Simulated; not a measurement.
**Levels of theory for the phonons of RbLiPdC2 (built on the sites of a database entry of Rb2PdC2)**

Aim: how much do the phonons of RbLiPdC2 (built on the sites of a database entry of Rb2PdC2) hang on the functional and the potentials, and what does each cost?

Method: DFT PBEsol, scalar-relativistic, plane waves, PAW, in the first sound run; inputs show where later runs differ.

This is a report of a sequence of runs, with most program output left out.

The structure was built from a prototype and need not be the compound's stable phase.

### Step 1. The starting structure

It takes space group P3m1 (No. 156, trigonal). Conventional cell: a = 4.788 Å, b = 4.788 Å, c = 4.726 Å, α = 90.00°, β = 90.00°, γ = 120.00°. Nearest to Rb lie 6 C at 2.81 to 3.20 Å and 3 Pd at 3.06 Å. Nearest to Li lie 3 C at 2.81 Å and 3 Pd at 3.06 Å. Nearest to Pd lie 4 C at 1.80 to 2.93 Å and 3 Rb at 3.06 Å and 3 Li at 3.06 Å. C has 1 C at 1.13 Å and 1 Pd at 1.80 Å and 3 Rb at 2.81 Å nearest. Nearest to C lie 1 C at 1.13 Å and 2 Pd at 1.80 to 2.93 Å and 3 Li at 2.81 Å and 3 Rb at 3.20 Å. Farther neighbours are not listed.

### Step 2. Coarse relaxation

A rough relaxation comes first, because large forces or stress need no tight tolerances yet.

Input file input.yaml:

```yaml
crystal:
  lattice:
    - [4.78841, 0.0, 0.0]
    - [-2.3942, 4.14688, 0.0]
    - [0.0, 0.0, 4.72648]
  atoms:
    - { symbol: Rb, position: [0.3333333333, 0.6666666667, 0.2775] }
    - { symbol: Li, position: [0.6666666667, 0.3333333333, 0.7225] }
    - { symbol: Pd, position: [0.0, 0.0, 0.0] }
    - { symbol: C, position: [0.0, 0.0, 0.3809] }
    - { symbol: C, position: [0.0, 0.0, 0.6191] }
kpoints:
  mp_grid: { grid: [6, 6, 4] }
hamiltonian:
  xc: pbesol
scf:
  occupations: { method: gaussian, width: 0.1 }
output:
  forces: true
  stress: true
  eigenvalues: true
relax:
  adjacent_minimum: "off"
  f_tol: 0.05
  max_steps: 80
  cell: { stress_tol: 0.5 }
```

On the command line:

```
dft run input.yaml --threads 8 --pin off --max-ram 14336MiB --backend cpu --events-out ev --progress --plain --runs-dir out
```

It took 7.9 s on 8 threads of Arm Neoverse V2, shared host; peak memory 0.5 GiB.

Step by step:

```
step  energy less that of the first step (eV)  largest force component (eV/Å)  pressure (GPa)  volume (Å³)
   1                                   0.0000                         11.9779           23.25        93.85
   2                                  -1.5368                          0.4793            8.49        99.19
   3                                  -1.8738                          0.3248            2.09       105.64
   4                                  -1.9249                          0.2410            0.37       106.24
   5                                  -1.9270                          0.1002           -0.03       107.11
   6                                  -1.9274                          0.0366            0.00       107.07
  7*                                  -1.9521                          0.0872            0.27       107.07
   8                                  -1.9525                          0.0346            0.30       107.07
  9*                                  -1.9525                          0.0344            0.30       107.07
```

Relaxation steps marked * repeat the geometry before them on a plane-wave basis chosen anew for their cell, so energy and pressure can jump there.

Forces are held to the 6 operations that the run works with; a distortion that breaks them can't arise in this run.

```
conventional cell, symmetrised  before  after   change
                         a (Å)   4.788  4.875   +1.8 %
                         b (Å)   4.788  4.875   +1.8 %
                         c (Å)   4.726  5.202  +10.1 %
              volume (Å³/atom)   18.77  21.41  +14.1 %
```

The atoms that moved most (Å, as changes of fractional coordinates times the final cell):

```
atom     dx     dy      dz  length
 Li2  0.000  0.000   0.367   0.367
 Pd3  0.000  0.000  -0.203   0.203
 Rb1  0.000  0.000   0.202   0.202
  C4  0.000  0.000  -0.196   0.196
  C5  0.000  0.000  -0.170   0.170
```

Final coordinates:

```xyz
5
Lattice="4.8752 0.0000 0.0000 -2.4376 4.2220 0.0000 0.0000 0.0000 5.2020" Properties=species:S:1:pos:R:3 pbc="T T T"
Rb    0.0000    2.8147    1.6457
Li    2.4376    1.4073    4.1250
Pd    0.0000    0.0000   -0.2028
C     0.0000    0.0000    1.7853
C     0.0000    0.0000    3.0509
```

A gap read on the k-mesh alone can miss the band edges.

This step gave:

| Quantity | Value |
| --- | --- |
| pressure | 0.3023 GPa |
| gap on the k-mesh | 1.011 eV |
| volume per atom | 21.41 Å³ |
| direct gap on mesh | 1.011 eV |

In this step the volume went from 18.77 to 21.41 Å³/atom.

### Step 3. Relaxation

Harmonic phonons are second derivatives at a point where the forces vanish, and they are wanted at zero stress, so atoms and cell are relaxed first.

Input file input.yaml:

```yaml
crystal:
  lattice:
    - [4.8751798716, -2.9391e-06, 0.0]
    - [-2.4375873905, 4.2220310863, 0.0]
    - [0.0, 0.0, 5.2020453742]
  atoms:
    - { symbol: Rb, position: [0.3333333333, 0.6666666667, 0.3163587485] }
    - { symbol: Li, position: [0.6666666667, 0.3333333333, 0.7929615744] }
    - { symbol: Pd, position: [0.0, 0.0, -0.0389825523] }
    - { symbol: C, position: [0.0, 0.0, 0.3431840842] }
    - { symbol: C, position: [0.0, 0.0, 0.5864781452] }
kpoints:
  mp_grid: { grid: [6, 6, 6] }
hamiltonian:
  xc: pbesol
scf:
  occupations: { method: gaussian, width: 0.02 }
output:
  forces: true
  stress: true
  eigenvalues: true
relax:
  adjacent_minimum: "off"
  f_tol: 0.005
  max_steps: 80
  cell: { stress_tol: 0.05 }
```

The job ended after 8.2 s (8 threads; peak memory 0.52 GiB).

Step by step:

```
step  energy less that of the first step (eV)  largest force component (eV/Å)  pressure (GPa)  volume (Å³)
   1                                   0.0000                          0.1386            0.25       107.07
   2                                  -0.0003                          0.0637           -0.01       107.99
   3                                  -0.0004                          0.0110           -0.02       108.05
   4                                  -0.0004                          0.0454           -0.03       108.19
   5                                  -0.0005                          0.0103            0.00       108.18
   6                                  -0.0006                          0.0019            0.00       108.16
  7*                                  -0.0013                          0.0023            0.01       108.16
```

Relaxation steps marked * repeat the geometry before them on a plane-wave basis chosen anew for their cell, so energy and pressure can jump there.

Forces are held to the 6 operations that the run works with; a distortion that breaks them can't arise in this run.

```
conventional cell, symmetrised  before  after  change
                         a (Å)   4.875  4.901  +0.5 %
                         b (Å)   4.875  4.901  +0.5 %
                         c (Å)   5.202  5.199  -0.1 %
              volume (Å³/atom)   21.41  21.63  +1.0 %
```

The atoms that moved most (Å, as changes of fractional coordinates times the final cell):

```
atom     dx     dy      dz  length
 Li2  0.000  0.000   0.036   0.036
 Rb1  0.000  0.000   0.030   0.030
  C4  0.000  0.000  -0.024   0.024
  C5  0.000  0.000  -0.022   0.022
 Pd3  0.000  0.000  -0.021   0.021
```

Final coordinates:

```cif
data_structure
_symmetry_space_group_name_H-M 'P 1'
_symmetry_Int_Tables_number 1
_cell_length_a 4.9012
_cell_length_b 4.9012
_cell_length_c 5.1990
_cell_angle_alpha 90.000
_cell_angle_beta 90.000
_cell_angle_gamma 120.000
_cell_volume 108.16
loop_
_atom_site_label
_atom_site_type_symbol
_atom_site_fract_x
_atom_site_fract_y
_atom_site_fract_z
_atom_site_occupancy
Rb1 Rb 0.33333 0.66667 0.32221 1
Li2 Li 0.66667 0.33333 0.79992 1
Pd3 Pd 0.00000 0.00000 0.95707 1
C4 C 0.00000 0.00000 0.33849 1
C5 C 0.00000 0.00000 0.58231 1
```

This step gave:

| Quantity | Value |
| --- | --- |
| pressure | 0.009176 GPa |
| gap on the k-mesh | 0.9762 eV |
| volume per atom | 21.63 Å³ |
| direct gap on mesh | 0.9762 eV |

In this step the volume went from 21.41 to 21.63 Å³/atom.

### Step 4. Relaxing to small forces for the phonons

Phonons need a cell at rest on their own settings, so the relaxation is repeated with tight tolerances on forces and stress on the k mesh and occupations of the first response run.

Input file input.yaml:

```yaml
crystal:
  lattice:
    - [4.9011805371, -2.9548e-06, 0.0]
    - [-2.4505877097, 4.2445483311, 0.0]
    - [0.0, 0.0, 5.1990458482]
  atoms:
    - { symbol: Rb, position: [0.3333333333, 0.6666666667, 0.3222066271] }
    - { symbol: Li, position: [0.6666666667, 0.3333333333, 0.7999237633] }
    - { symbol: Pd, position: [0.0, 0.0, -0.042928391] }
    - { symbol: C, position: [0.0, 0.0, 0.3384920671] }
    - { symbol: C, position: [0.0, 0.0, 0.5823059336] }
kpoints:
  mp_grid: { grid: [6, 6, 6] }
hamiltonian:
  xc: pbesol
scf:
  occupations: { method: fixed }
output:
  forces: true
  stress: true
  eigenvalues: true
  write_density: true
  write_potential: true
  elf: true
  volumetric_format: npy
relax:
  adjacent_minimum: "off"
  f_tol: 0.001
  max_steps: 60
  cell: { stress_tol: 0.01 }
```

Elapsed: 4 s, on 8 threads; peak memory 0.51 GiB; 28 s of CPU time.

Little changed from the start: no atom moved by 0.005 Å and no cell edge by 0.1 %.

This step gave:

```
pressure           : -1.58e-4 GPa
gap on the k-mesh  : 0.9760 eV
volume per atom    : 21.64 Å³
direct gap on mesh : 0.9760 eV
```

Electrostatic potential energy in the ac plane at fractional y = 1.000, with atoms of Pd and C within 0.2 Å of it. With pseudopotentials it is smooth inside the atoms' cores, unlike the true potential.

Ten even steps from '0' (-67 eV) to '9' (9 eV), each cell a mean:
```
02699999999840
24799999999852
67999999999986
78999999999998
36999999999984
03899999999961
15999999999973
47999999999985
04899999999971
04899999999972
57999999999986
88999999999998
46899999999975
03699999999851
```
Columns run along a (4.9 Å; values clipped at the 3rd and 97th percentile), rows up along c (5.2 Å). Atoms in or near the plane, at fractional coordinates: Pd at (0.00, 0.96), C at (0.00, 0.34), C at (0.00, 0.58).

ELF in the ac plane at fractional y = 1.000, with atoms of Pd and C within 0.2 Å of it. It is the smooth field of the valence electrons, not physical close to the nuclei.

Ten even steps from '0' (0.02) to '9' (0.85), each cell a mean:
```
35533210133454
55433210133355
33223210123233
76543100123467
89863100024798
15863000014773
68862000004787
99851001003799
26751022102674
37850023102785
99840011002689
44431000002344
44322000012234
56533100123355
```
Columns run along a (4.9 Å), rows up along c (5.2 Å). Atoms in or near the plane, at fractional coordinates: Pd at (0.00, 0.96), C at (0.00, 0.34), C at (0.00, 0.58).

Valence density in the ac plane at fractional y = 1.000, with atoms of Pd and C within 0.2 Å of it. It is the smooth field of the valence electrons, not physical close to the nuclei.

Ten steps, logarithmic in the rise over the least value, from '0' (0 e/Å³) to '9' (13 e/Å³), each cell a mean:
```
99631000001479
98521000001368
65310000001245
44210000001234
54310000001235
55310000001245
65310000001245
65310000001245
65310000001245
55310000001245
54310000001234
43210000001234
76310000001246
98521000001479
```
Columns run along a (4.9 Å), rows up along c (5.2 Å). Atoms in or near the plane, at fractional coordinates: Pd at (0.00, 0.96), C at (0.00, 0.34), C at (0.00, 0.58).

The largest force component left is 0.95 meV/Å and the pressure is 0.000 GPa, within the tolerances set. The cell now holds 21.64 Å³/atom.

### Step 5. Phonons at this level, cutoff 420 eV, task phonons by linear response

Phonons at the base level, against which the other rungs are read.

Input file input.yaml:

```yaml
crystal:
  lattice:
    - [4.9020718397, -2.9553e-06, 0.0]
    - [-2.4510333605, 4.245320222, 0.0]
    - [0.0, 0.0, 5.1991044126]
  atoms:
    - { symbol: Rb, position: [0.3333333333, 0.6666666667, 0.3222507774] }
    - { symbol: Li, position: [0.6666666667, 0.3333333333, 0.7998857971] }
    - { symbol: Pd, position: [0.0, 0.0, -0.042929062] }
    - { symbol: C, position: [0.0, 0.0, 0.3384919836] }
    - { symbol: C, position: [0.0, 0.0, 0.5823005041] }
kpoints:
  mp_grid: { grid: [6, 6, 6] }
hamiltonian:
  xc: pbesol
scf:
  occupations: { method: fixed }
output:
  eigenvalues: true
phonons:
  method: dfpt
  dielectric: true
  rigid_motions: translations
```

Wall time 78 s (8 threads); peak memory 3.4 GiB.

Numbers from this step:

```yaml
sum_rule_residual_before_enforcement: 1.45e-4 eV/Å²
miss_of_the_charge_sum_rule: 0.005246 e
estimated_error_of_the_dielectric_tensor: 0.6836
estimated_error_of_the_born_charges: 0.1694 e
point_group: 3m
highest_optical_mode_at_the_zone_centre_no_lo_to_term: 1837 cm⁻¹
lowest_optical_zone_centre_mode: 40.93 cm⁻¹
mean_high_frequency_dielectric_constant: 6.856
largest_born_charge_third_of_the_trace: -1.621 e
mean_static_dielectric_constant: 25.21
top_of_the_zone_centre_spectrum_with_the_field: 1839 cm⁻¹
```

Without the LO-TO term. Patterns of degenerate modes are one choice out of their space. Modes at Γ, with each element's share of the kinetic energy:

```
mode  frequency (cm⁻¹)  symmetry  Rb %  Li %  Pd %  C %
   1               0.0  acoustic    38     3    48   11
   2               0.0  acoustic    38     3    48   11
   3               0.0  acoustic    38     3    48   11
   4              40.9        A1    56     3    33    8
   5              94.2         E     1    90     6    4
   6              94.2         E     1    90     6    4
   7             121.2         E    57     6    37    0
   8             121.2         E    57     6    37    0
   9             169.2        A1     6    94     0    0
  10             306.4         E     2     2     8   89
  11             306.4         E     2     2     8   89
  12             400.5         E     2     0     1   97
  13             400.5         E     2     0     1   97
  14             561.1        A1     0     0    19   81
  15            1837.4        A1     0     0     0  100
```

Displacements in mode 4 (40.9 cm⁻¹), the largest set to 1:
```
Rb1  0.00  0.00  1.00
Li2  0.00  0.00  0.80
Pd3  0.00  0.00 -0.69
C4   0.00  0.00 -0.73
C5   0.00  0.00 -0.72
```

Displacements in mode 10 (306.4 cm⁻¹), the largest set to 1:
```
Rb1  0.00 -0.05  0.00
Li2 -0.01  0.18  0.00
Pd3  0.00 -0.10  0.00
C4  -0.01  0.19  0.00
C5  -0.03  1.00  0.00
```

Optical modes at the zone centre, without and with the macroscopic field of the longitudinal modes; each column is sorted by frequency, so a row need not hold one and the same mode. Modes with and without the field, by row:

```
rank among optical modes  no field (cm⁻¹)  q along (1, 0, 0) (cm⁻¹)  q along (0, 0, 1) (cm⁻¹)
                       1             40.9                      40.9                      61.3
                       2             94.2                      94.2                      94.2
                       3             94.2                       121                      94.2
                       4            121.2                     121.2                     121.2
                       5            121.2                     169.2                     121.2
                       6            169.2                     206.9                       184
                       7            306.4                     306.4                     306.4
                       8            306.4                     312.1                     306.4
                       9            400.5                     400.5                     400.5
                      10            400.5                     403.9                     400.5
                      11            561.1                     561.1                     562.7
                      12             1837                      1837                      1839
```

High-frequency dielectric tensor, which the program warns is not settled by the k meshes in reach. Tensor:

```
       x      y      z
x  4.296      0      0
y      0  4.296      0
z      0      0  11.98
```

Born charge (rows field, columns displacement) (e), principal values of the symmetric part by kind of site:

```
atom  atoms with these values    low  middle   high   mean
 Rb1                        1   0.98    1.17   1.17   1.11
 Li2                        1   1.03    1.37   1.37   1.26
 Pd3                        1  -2.57   -1.15  -1.15  -1.62
  C4                        1  -0.68   -0.68   1.17  -0.06
  C5                        1  -0.71   -0.71  -0.62  -0.68
```

In full for Li2:

```
1.37 0.00 0.00
0.00 1.37 0.00
0.00 0.00 1.03
```

Transverse modes. Infrared lines, with heights relative to the strongest:

```
position (cm⁻¹)  label  relative intensity
             41     A1                  10
             94      E                 100
            121      E                 0.5
            169     A1                  19
            306      E                 6.1
            400      E                 5.6
            561     A1                 7.0
           1837     A1                  19
```

Acoustic zeros apart, the lowest mode solved is real, 40.9 cm⁻¹.

The log warns of the k mesh: “the force constants stand on the 6×6×6 k-mesh, whose period is 10.10 times the interband length at k = (0.0000, -0.5000, -0.5000), direct gap 0.976 eV, under 14: take them and everything formed from them as unconverged”.

### Step 6. Relaxation at the next level, cutoff 420 eV, level LDA, PAW

LDA is the simplest rung. It overbinds, so a smaller cell is to be expected. The cell is relaxed at this level first, starting from the base cell; the level goes from PBEsol, PAW to LDA, PAW.

This step: DFT LDA, scalar-relativistic, plane waves, PAW.

Edit input.yaml of step 5 so:

```diff
@@ -14,3 +14,3 @@
 hamiltonian:
-  xc: pbesol
+  xc: lda
 scf:
@@ -18,6 +18,9 @@
 output:
+  forces: true
+  stress: true
   eigenvalues: true
-phonons:
-  method: dfpt
-  dielectric: true
-  rigid_motions: translations
+relax:
+  adjacent_minimum: "off"
+  f_tol: 0.001
+  max_steps: 60
+  cell: { stress_tol: 0.01 }
```

Run time: 17 s. Hardware: 8 threads; peak memory 0.51 GiB.

The steps of the relaxation:

```
step  energy less that of the first step (eV)  largest force component (eV/Å)  pressure (GPa)  volume (Å³)
   1                                   0.0000                          0.2709           -1.91       108.20
   2                                  -0.0265                          0.1150           -0.05       103.28
   3                                  -0.0276                          0.0555            0.02       103.45
   4                                  -0.0279                          0.0221           -0.01       103.61
   5                                  -0.0281                          0.0086            0.01       103.57
   6                                  -0.0284                          0.0232            0.02       103.42
   7                                  -0.0286                          0.0134            0.01       103.35
   8                                  -0.0286                          0.0005            0.00       103.34
  9*                                  -0.0252                          0.0025           -0.04       103.34
  10                                  -0.0254                          0.0014            0.02       103.14
  11                                  -0.0254                          0.0024            0.00       103.19
  12                                  -0.0254                          0.0166           -0.01       103.19
  13                                  -0.0254                          0.0001            0.00       103.19
 14*                                  -0.0253                          0.0002            0.00       103.19
```

Relaxation steps marked * repeat the geometry before them on a plane-wave basis chosen anew for their cell, so energy and pressure can jump there. Relaxation step 12 was tried and not accepted.

Forces are held to the 6 operations that the run works with; a distortion that breaks them can't arise in this run.

```
conventional cell, symmetrised  before  after  change
                         a (Å)   4.902  4.804  -2.0 %
                         b (Å)   4.902  4.804  -2.0 %
                         c (Å)   5.199  5.163  -0.7 %
              volume (Å³/atom)   21.64  20.64  -4.6 %
```

The atoms that moved most (Å, as changes of fractional coordinates times the final cell):

```
atom     dx     dy      dz  length
 Rb1  0.000  0.000  -0.053   0.053
 Li2  0.000  0.000  -0.037   0.037
  C5  0.000  0.000   0.031   0.031
  C4  0.000  0.000   0.030   0.030
 Pd3  0.000  0.000   0.029   0.029
```

The relaxed structure:

```cif
data_structure
_symmetry_space_group_name_H-M 'P 1'
_symmetry_Int_Tables_number 1
_cell_length_a 4.8042
_cell_length_b 4.8042
_cell_length_c 5.1627
_cell_angle_alpha 90.000
_cell_angle_beta 90.000
_cell_angle_gamma 120.000
_cell_volume 103.19
loop_
_atom_site_label
_atom_site_type_symbol
_atom_site_fract_x
_atom_site_fract_y
_atom_site_fract_z
_atom_site_occupancy
Rb1 Rb 0.33333 0.66667 0.31201 1
Li2 Li 0.66667 0.33333 0.79273 1
Pd3 Pd 0.00000 0.00000 0.96260 1
C4 C 0.00000 0.00000 0.34433 1
C5 C 0.00000 0.00000 0.58833 1
```

Numbers from this step:

```
pressure           : -1.09e-4 GPa
gap on the k-mesh  : 1.030 eV
volume per atom    : 20.64 Å³
direct gap on mesh : 1.031 eV
```

The volume is 20.64 Å³/atom, -4.6 % against the base level.

(Continued in part 2 of 3.)

[Logs are printed without paths, hosts, clocks, repeated set-up lines and the standing remarks that a program may print on its own settings, such as how far it seeks lower states.]

[Hosts, paths, dates, database ids (printed as entryN), source tags and the programs' standing remarks are cut or masked in the printed files.]
